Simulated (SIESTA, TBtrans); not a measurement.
# 17 atomic layers of InP(001), P-terminated, between Au(100) leads (relaxed at zero bias, lead layers held): electron transport, part 2 of 3

A study of how the conductance of 17 atomic layers of InP(001), P-terminated, between Au(100) leads (relaxed at zero bias, lead layers held) changes with the level of theory. The current runs along the third cell vector; the first and last atoms are layers of the leads.

SIESTA 5.4.2 and TBtrans 5.4.2; PBE, numerical atomic orbitals (DZP), PseudoDojo norm-conserving files converted to PSML; other levels are named step by step (the session's first sound run).

So far. Step 2 (Relaxation with the leads held): The path lists 6 of the run's 7 geometries; the energy of the last one is missing from the table. From the first geometry to the last the energy changes by -0.494 eV. Step 3 (Bulk run of the lead): SIESTA lists orbital radii in bohr. The longest on the lead's atoms, 6.13 bohr, is 3.24 Å, so two such orbitals overlap up to 6.49 Å; the nearest atoms of layers two apart are 10.63 Å apart.

**4. Self-consistent junction, 0 V, case PBE, DZP, periodic**

This step: PBE, numerical atomic orbitals (DZP), PseudoDojo norm-conserving files converted to PSML; periodic run of the junction (SIESTA 5.4.2).

System of this step: 17 atomic layers of InP(001), P-terminated, between Au(100) leads as built, then relaxed. The cell holds 43 atoms: 26 Au, 9 P and 8 In. Its edges and angles: a = 4.170 Å, b = 4.170 Å, c = 51.881 Å, α = 90.0°, β = 90.0°, γ = 90.0°. Regions: left electrode layer, 8 atoms (8 Au); scattering region, 27 atoms (10 Au, 9 P and 8 In); right electrode layer, 8 atoms (8 Au). The structure's axis is c.

The junction runs as a periodic cell, and its Hamiltonian is saved for the transmission.

The input, DEV.fdf:

```
SystemLabel DEV
NumberOfAtoms 43
NumberOfSpecies 3
%block ChemicalSpeciesLabel
  1 79 Au
  2 15 P
  3 49 In
%endblock ChemicalSpeciesLabel
LatticeConstant 1.0 Ang
%block LatticeVectors
  4.170000 0.000000 0.000000
  0.000000 4.170000 0.000000
  0.000000 0.000000 51.880732
%endblock LatticeVectors
AtomicCoordinatesFormat Ang
%block AtomicCoordinatesAndAtomicSpecies
  0.000000 0.000000 1.042500 1
  2.085000 2.085000 1.042500 1
  2.085000 0.000000 3.127500 1
  0.000000 2.085000 3.127500 1
  0.000000 0.000000 5.212500 1
  2.085000 2.085000 5.212500 1
  2.085000 0.000000 7.297500 1
  0.000000 2.085000 7.297500 1
  0.000000 0.000000 9.306416 1
  2.085000 2.085000 9.301735 1
  2.085000 -0.000000 11.220860 1
  -0.000000 2.085000 11.569425 1
  0.000000 -0.000000 12.926920 2
  2.085000 -0.000000 14.461769 3
  2.085000 2.085000 15.919680 2
  -0.000000 2.085000 17.407435 3
  0.000000 -0.000000 18.887509 2
  2.085000 -0.000000 20.389001 3
  2.085000 2.085000 21.889281 2
  0.000000 2.085000 23.394447 3
  0.000000 0.000000 24.897804 2
  2.085000 -0.000000 26.401095 3
  2.085000 2.085000 27.906460 2
  0.000000 2.085000 29.406772 3
  -0.000000 -0.000000 30.908383 2
  2.085000 -0.000000 32.388137 3
  2.085000 2.085000 33.875837 2
  -0.000000 2.085000 35.333405 3
  0.000000 0.000000 36.869593 2
  2.085000 0.000000 38.229172 1
  -0.000000 2.085000 38.580653 1
  0.000000 0.000000 40.510597 1
  2.085000 2.085000 40.517765 1
  2.085000 -0.000000 42.548669 1
  0.000000 2.085000 42.550069 1
  0.000000 0.000000 44.583232 1
  2.085000 2.085000 44.583232 1
  2.085000 0.000000 46.668232 1
  0.000000 2.085000 46.668232 1
  0.000000 0.000000 48.753232 1
  2.085000 2.085000 48.753232 1
  2.085000 0.000000 50.838232 1
  0.000000 2.085000 50.838232 1
%endblock AtomicCoordinatesAndAtomicSpecies
XC.Functional GGA
XC.Authors PBE
PAO.BasisSize DZP
PAO.EnergyShift 0.01 Ry
PAO.SplitNorm 0.15
Mesh.Cutoff 300 Ry
ElectronicTemperature 300 K
Spin non-polarized
MaxSCFIterations 200
SCF.MustConverge true
SCF.DM.Tolerance 0.0001
SCF.H.Tolerance 0.001 eV
SCF.Mixer.Method Pulay
SCF.Mixer.Weight 0.05
SCF.Mixer.History 10
WriteMullikenPop 1
%block kgrid.MonkhorstPack
  6 0 0 0.0
  0 6 0 0.0
  0 0 2 0.0
%endblock kgrid.MonkhorstPack
%block TS.Elecs
  Left
  Right
%endblock TS.Elecs
%block TS.Elec.Left
  HS ELEC.TSHS
  DM-init bulk
  chemical-potential Left
  semi-inf-direction -A3
  electrode-position 1
  bulk true
  Eta 0.0001 eV
  Out-of-core true
  tbt.Out-of-core false
%endblock TS.Elec.Left
%block TS.Elec.Right
  HS ELEC.TSHS
  DM-init bulk
  chemical-potential Right
  semi-inf-direction +A3
  electrode-position end -1
  bulk true
  Eta 0.0001 eV
  Out-of-core true
  tbt.Out-of-core false
%endblock TS.Elec.Right
%block TS.ChemPots
  Left
  Right
%endblock TS.ChemPots
%block TS.ChemPot.Left
  mu V/2
  contour.eq
    begin
      C-Left
      T-Left
    end
%endblock TS.ChemPot.Left
%block TS.Contour.C-Left
  part circle
  from -130.0 eV + V/2 to -10 kT + V/2
  points 40
  method g-legendre
%endblock TS.Contour.C-Left
%block TS.Contour.T-Left
  part tail
  from prev to inf
  points 10
  method g-fermi
%endblock TS.Contour.T-Left
%block TS.ChemPot.Right
  mu -V/2
  contour.eq
    begin
      C-Right
      T-Right
    end
%endblock TS.ChemPot.Right
%block TS.Contour.C-Right
  part circle
  from -130.0 eV - V/2 to -10 kT - V/2
  points 40
  method g-legendre
%endblock TS.Contour.C-Right
%block TS.Contour.T-Right
  part tail
  from prev to inf
  points 10
  method g-fermi
%endblock TS.Contour.T-Right
TS.Elecs.Neglect.Principal true
TS.Contours.Eq.Pole 2.5 eV
%block TS.Contours.nEq
  neq
%endblock TS.Contours.nEq
%block TS.Contour.nEq.neq
  part line
  from -|V|/2 - 5 kT to |V|/2 + 5 kT
  delta 0.02 eV
  method mid-rule
%endblock TS.Contour.nEq.neq
Diag.ParallelOverK true
SaveElectrostaticPotential true
DM.UseSaveDM true
SolutionMethod diagon
TS.HS.Save true
```

Run with:

```sh
$ OMP_NUM_THREADS=1 mpirun -n 4 siesta DEV.fdf > periodic.scf0.out
```

Log:

```text
[set-up: chosen lines alone; mixer, timer, moment and ruler lines and repeats of a warning are left out throughout]
                           *  WELCOME TO SIESTA  *
reinit: Reading from file DEV.fdf
reinit: System Label: DEV
Semicore shell(s) with  8 electrons included in the valence for Au
Semicore shell(s) with 10 electrons included in the valence for In
# WARNING: This information might be incomplete!
siesta: System type = bulk
initatomlists: Number of atoms, orbitals, and projectors:     43   755   956
redata: Spin configuration                          = none
redata: Mesh Cutoff                                 =   300.0000 Ry
redata: Max. number of SCF Iter                     =      200
Total number of electrons:   643.000000
siesta: k-grid: Number of k-points = 46
Attempting to read DM from file... Failed...
InitMesh: MESH = 48 x 48 x 576 = 1327104
InitMesh: Mesh cutoff (required, used) =   300.000   340.671 Ry
[...]
iscf     Eharris(eV)        E_KS(eV)     FreeEng(eV)     dDmax    Ef(eV) dHmax(eV)
   scf:    1   -88032.991264  -109990.841329  -109991.009324  1.709031 -0.479713753.206304
   scf:    2  2074191.012183   556512.076413   556512.045771 30.169357 -5.729222**********
   scf:    3  -183553.554175  -116801.653688  -116801.713136 30.414466 -1.523146517.898462
   scf:    4  -121764.828993  -120764.028397  -120764.067161  2.066672 -1.978279 92.458236
   scf:    5  -120689.523178  -120795.759761  -120795.797178  0.232067 -2.026324 88.343674
   scf:    6  -120943.112336  -120914.322608  -120914.350475  0.190432 -2.035676 26.433020
   scf:    7  -120962.488414  -120941.338743  -120941.360745  0.187727 -2.101462 12.532104
   scf:    8  -120982.501066  -120965.238140  -120965.255378  0.258834 -2.216981  6.104463
   scf:    9  -120976.274270  -120971.503689  -120971.520138  0.141593 -2.276822  4.365307
   scf:   10  -120973.443202  -120973.225312  -120973.244977  0.113222 -2.339422  7.608502
   scf:   11  -120973.770530  -120973.615047  -120973.635019  0.046159 -2.376618  6.228694
   scf:   12  -120974.389922  -120974.085004  -120974.103203  0.030447 -2.410168  3.976284
   scf:   13  -120974.377815  -120974.384916  -120974.401269  0.026370 -2.472063  1.068683
   scf:   14  -120974.368043  -120974.405807  -120974.423273  0.014849 -2.483631  1.195232
   scf:   15  -120974.434504  -120974.421940  -120974.439391  0.003440 -2.496993  0.839854
   scf:   16  -120974.448491  -120974.440647  -120974.457908  0.004144 -2.517706  0.181462
   scf:   17  -120974.445236  -120974.443507  -120974.460713  0.002697 -2.523030  0.135465
   scf:   18  -120974.446072  -120974.444950  -120974.462174  0.001663 -2.526700  0.060756
   scf:   19  -120974.446433  -120974.445751  -120974.463004  0.001379 -2.532151  0.038800
   scf:   20  -120974.446330  -120974.446060  -120974.463307  0.000661 -2.534182  0.023118
   scf:   21  -120974.446363  -120974.446236  -120974.463486  0.000815 -2.535073  0.014052
   scf:   22  -120974.446296  -120974.446273  -120974.463524  0.000321 -2.536217  0.007473
   scf:   23  -120974.446278  -120974.446276  -120974.463527  0.000068 -2.536439  0.006679
   scf:   24  -120974.446292  -120974.446284  -120974.463535  0.000160 -2.536788  0.006449
   scf:   25  -120974.446302  -120974.446293  -120974.463544  0.000263 -2.537174  0.004547
   scf:   26  -120974.446304  -120974.446299  -120974.463550  0.000216 -2.537460  0.004646
   scf:   27  -120974.446308  -120974.446303  -120974.463553  0.000170 -2.537638  0.003755
   scf:   28  -120974.446311  -120974.446308  -120974.463556  0.000253 -2.537846  0.002040
   scf:   29  -120974.446310  -120974.446309  -120974.463556  0.000060 -2.537959  0.000909
SCF Convergence by DM+H criterion
max |DM_out - DM_in|         :     0.0000595595
max |H_out - H_in|      (eV) :     0.0009093771
SCF cycle converged after 29 iterations
[...]
siesta: E_KS(eV) =          -120974.4463
[...]
Max    0.401867    constrained
[...]
siesta: Final energy (eV):
siesta:  Band Struct. =  -18749.811773
siesta:       Kinetic =   39750.935319
siesta:       Hartree =  596830.039381
siesta:         Edftu =       0.000000
siesta:       Eso     =       0.000000
siesta:    Ext. field =       0.000000
siesta:         Exch. =  -21892.201153
siesta:         Corr. =   -1388.542304
siesta:     Bulk bias =       0.000000
siesta:   Exch.-corr. =  -23280.743457
siesta:  Ion-electron =-1235880.553632
siesta:       Ion-ion =  501605.876080
siesta:       Ekinion =       0.000000
siesta: D3 dispersion =       0.000000
siesta:         Total = -120974.446309
siesta:         Fermi =      -2.537959
[...]
WARNING: BASIS_ENTHALPY and BASIS_HARRIS_ENTHALPY files are deprecated. They will be removed in future releases.
[...]
Job completed
Job completed
```

Wall time 10 min (4 MPI ranks of Arm Neoverse V1, shared host); peak memory 1.8 GiB.

Numbers from this step:

```yaml
free_energy: -120974.4636 eV
fermi_energy: -2.538 eV
orbitals: 755
lead_step: -0.03452 eV
```

This run is periodic; the leads' self-energies come in only at the next step. Counted from each run's Fermi level, the end layer's on-site energies lie 0.035 eV from those of the bulk electrode, a small step on average.

**5. Transmission at zero bias, case PBE, DZP, periodic**

This step: PBE, numerical atomic orbitals (DZP), PseudoDojo norm-conserving files converted to PSML; Hamiltonian of the periodic cell between leads' self-energies (TBtrans 5.4.2).

With the Hamiltonian fixed, the transmission follows on an energy grid along the real axis; no further self-consistency is needed.

The input, TBT.fdf:

```
TS.Voltage 0 eV
TBT.HS DEV.TSHS
%block TBT.k
  12 0 0 0.0
  0 12 0 0.0
  0 0 1 0.0
%endblock TBT.k
%block TBT.Contour.line
  from -1.02 eV to 1.02 eV
  delta 0.04 eV
  method mid-rule
%endblock TBT.Contour.line
TBT.T.Bulk true
TBT.DOS.Gf true
TBT.T.Eig 0
TBT.Elecs.Eta 0.0001 eV
%include DEV.fdf
```

Run with:

```sh
$ OMP_NUM_THREADS=1 mpirun -n 4 tbtrans TBT.fdf > periodic.tbt0.out
```

Log:

```text
[set-up: chosen lines alone; mixer, timer, moment and ruler lines and repeats of a warning are left out throughout]
                           *  WELCOME TO TBtrans  *
reinit: Reading from file TBT.fdf
reinit: System Label: DEV
tbt: Number of transport k-points = 74
tbt: Electronic temperature (reference)             =  300.0000 K
tbt: No applied bias
tbt:           >> Electrodes <<
tbt: >> Left
tbt:   Chemical shift                               =    0.000000 eV
tbt:   Electronic temperature                       =  300.000000 K
tbt:   Electrode self-energy imaginary Eta          =  0.1000E-03 eV
tbt: >> Right
tbt:   Chemical shift                               =    0.000000 eV
tbt:   Electronic temperature                       =  300.000000 K
tbt:   Electrode self-energy imaginary Eta          =  0.1000E-03 eV
ts:              >> TBtrans contour <<
 Left principal cell is perfect!
 Right principal cell is perfect!
Region (27): [A]-device
  [ 9 -- 35 ]
  [ 1 -- 8 ]
  [ 9 -- 14 ]
  [ 36 -- 43 ]
  [ 29 -- 35 ]
Region (5): [TRI] device region
tbt: [memory] sum of electrode and sparse: 13.124 MB
tbt: Estimated file size of DEV.TBT.nc: 10.923 MB
[...]
Currents (ensure entire Fermi function window):
Left -> Right, V [V] / I [A]:  0.00000     V /  0.00000     A
Left -> Right, V [V] / P [W]:  0.00000     V /  0.00000     W
```

Wall time 6.2 min (4 MPI ranks); peak memory 0.24 GiB.

Numbers from this step:

```yaml
transmission_at_the_fermi_level: 0.002962
open_channels_of_the_lead: 1.923
conductance: 0.002990 G₀
conductance_per_area: 1.33e12 S/m²
```

One spin. Table of transmission by energy, zero at the Fermi level:

energy (eV), transmission and a bar:
```
   -1.000      0.041 ###########
   -0.920      0.036 #########
   -0.800      0.008 #
   -0.720      0.007 #
   -0.600      0.007 #
   -0.520      0.007 #
   -0.440      0.006 #
   -0.320      0.004 
   -0.240      0.004 
   -0.160      0.003 
   -0.040      0.003 
    0.000      0.003 
    0.040      0.003 
    0.160      0.003 
    0.240      0.004 
    0.320      0.005 
    0.440      0.008 #
    0.520      0.012 ###
    0.600      0.021 #####
    0.720      0.041 ###########
    0.800      0.047 ############
    0.920      0.061 ################
    1.000      0.111 ##############################
```

At the mean Fermi level; k in fractions of b1, b2. Transmission by k, the first 40 of 74 rows:

| k1 | k2 | weight | t |
| --- | --- | --- | --- |
| -0.4167 | 0 | 0.01389 | 0.003694 |
| -0.3333 | 0 | 0.01389 | 0.001983 |
| -0.25 | 0 | 0.01389 | 0.002311 |
| -0.1667 | 0 | 0.01389 | 0.003474 |
| -0.08333 | 0 | 0.01389 | 0.004273 |
| 0 | 0 | 0.006944 | 0.3368 |
| 0.5 | 0 | 0.006944 | 0.004143 |
| -0.4167 | 0.08333 | 0.01389 | 2.45e-4 |
| -0.3333 | 0.08333 | 0.01389 | 1.25e-4 |
| -0.25 | 0.08333 | 0.01389 | 7.89e-4 |
| -0.1667 | 0.08333 | 0.01389 | 1.84e-4 |
| -0.08333 | 0.08333 | 0.01389 | 0.001795 |
| 0 | 0.08333 | 0.01389 | 0.004217 |
| 0.08333 | 0.08333 | 0.01389 | 0.001795 |
| 0.1667 | 0.08333 | 0.01389 | 1.84e-4 |
| 0.25 | 0.08333 | 0.01389 | 7.89e-4 |
| 0.3333 | 0.08333 | 0.01389 | 1.25e-4 |
| 0.4167 | 0.08333 | 0.01389 | 2.45e-4 |
| 0.5 | 0.08333 | 0.01389 | 2.53e-4 |
| -0.4167 | 0.1667 | 0.01389 | 6.73e-7 |
| -0.3333 | 0.1667 | 0.01389 | 2.68e-6 |
| -0.25 | 0.1667 | 0.01389 | 5.35e-6 |
| -0.1667 | 0.1667 | 0.01389 | 3.66e-5 |
| -0.08333 | 0.1667 | 0.01389 | 1.94e-4 |
| 0 | 0.1667 | 0.01389 | 0.003612 |
| 0.08333 | 0.1667 | 0.01389 | 1.94e-4 |
| 0.1667 | 0.1667 | 0.01389 | 3.66e-5 |
| 0.25 | 0.1667 | 0.01389 | 5.35e-6 |
| 0.3333 | 0.1667 | 0.01389 | 2.68e-6 |
| 0.4167 | 0.1667 | 0.01389 | 6.73e-7 |
| 0.5 | 0.1667 | 0.01389 | 2.76e-7 |
| -0.4167 | 0.25 | 0.01389 | 5.35e-7 |
| -0.3333 | 0.25 | 0.01389 | 3.74e-7 |
| -0.25 | 0.25 | 0.01389 | 1.38e-6 |
| -0.1667 | 0.25 | 0.01389 | 5.36e-6 |
| -0.08333 | 0.25 | 0.01389 | 6.08e-4 |
| 0 | 0.25 | 0.01389 | 0.002263 |
| 0.08333 | 0.25 | 0.01389 | 6.08e-4 |
| 0.1667 | 0.25 | 0.01389 | 5.36e-6 |
| 0.25 | 0.25 | 0.01389 | 1.38e-6 |

Mulliken DOS an atom, one spin over height of the atomic layer and energy from the Fermi level.

Ten even steps from '_' (0.002 states/eV) to '@' (0.394 states/eV), each cell a mean:
```
--::::--..........................--::::----
--::::::....__________________....::::::----
--::::::....__________________....::::::----
--::::::..______________________..::::::----
--::::::..______________________..::::::----
--::::::..______________________..::::::----
----::::..______________________..::::------
----==::..______________________..::++----==
--==++::..______________________..::++==----
----==::..______________________..::==------
----==....______________________....==------
----==....______________________....==------
----==....______________________....==------
----==....______________________....==------
--====....______________________....==------
====++....______________________....++==--==
--==++....______________________....++==----
--==++....______________________....++==----
----==....______________________....==------
----==....______________________....==------
--==++::::__..______________..__::::++==----
==**@@==--....__..__::__::__::..--==@@**====
```
Columns: height of the atomic layer (Å) from 9.30 to 42.5 (not evenly spaced); rows upwards: energy from the Fermi level (eV) from -1 to 1.

One spin. Table of open channels of the lead by energy, zero at the Fermi level:

energy (eV), open channels of the lead and a bar from the least value:
```
   -1.000       1.62 
   -0.920       1.62 
   -0.800       1.62 
   -0.720       1.67 ###
   -0.600       1.70 #####
   -0.520       1.76 ########
   -0.440       1.78 #########
   -0.320       1.76 ########
   -0.240       1.81 ###########
   -0.160       1.81 ###########
   -0.040       1.92 #################
    0.000       1.92 #################
    0.040       1.92 #################
    0.160       1.92 #################
    0.240       1.92 #################
    0.320       1.98 #####################
    0.440       1.98 #####################
    0.520       1.92 #################
    0.600       1.98 #####################
    0.720       2.01 ######################
    0.800       2.06 #########################
    0.920       2.06 #########################
    1.000       2.15 ##############################
```

One spin; device region. The density of states, device by energy, zero at the Fermi level; read off at these points:

| energy (eV) | density of states, device (states/eV) |
| --- | --- |
| -1.000 | 3.92 |
| -0.960 | 4.53 |
| -0.920 | 2.89 |
| -0.880 | 2.80 |
| -0.800 | 2.16 |
| -0.720 | 2.05 |
| -0.640 | 2.10 |
| -0.600 | 2.24 |
| -0.560 | 2.48 |
| -0.520 | 2.37 |
| -0.440 | 2.34 |
| -0.400 | 2.79 |
| -0.360 | 2.37 |
| -0.320 | 2.14 |
| -0.240 | 2.05 |
| -0.200 | 2.33 |
| -0.160 | 2.13 |
| -0.120 | 1.99 |
| -0.040 | 1.99 |
| 0.000 | 2.24 |
| 0.040 | 2.07 |
| 0.120 | 1.93 |
| 0.160 | 2.27 |
| 0.200 | 2.62 |
| 0.240 | 2.23 |
| 0.320 | 2.38 |
| 0.360 | 2.11 |
| 0.440 | 1.98 |
| 0.520 | 1.91 |
| 0.600 | 1.97 |
| 0.640 | 2.00 |
| 0.720 | 2.03 |
| 0.800 | 2.08 |
| 0.880 | 2.20 |
| 0.920 | 2.31 |
| 1.000 | 2.51 |

The conductance is 0.00299 G0. A single transverse k-point gives 79 % of T at the Fermi level, so the value hangs on the mesh. By hand: With G0 = 2e²/h = 77.48 µS, G = 0.00299 × 77.48 µS = 0.232 µS, a resistance of 4.32 MΩ a cell. Per area that is a resistance of 0.750 Ω µm². The largest transmission lies at normal incidence, 0.34.

[end of part 2 of 3]

[Logs are printed without paths, hosts, clocks, repeated set-up lines and the standing remarks that a program may print on its own settings, such as how far it seeks lower states.]

[Hosts, paths, dates, database ids (printed as entryN), source tags and the programs' standing remarks are cut or masked in the printed files.]

[The hand estimate by Mott's formula is printed only where it lies within 25 % of the full integral.]
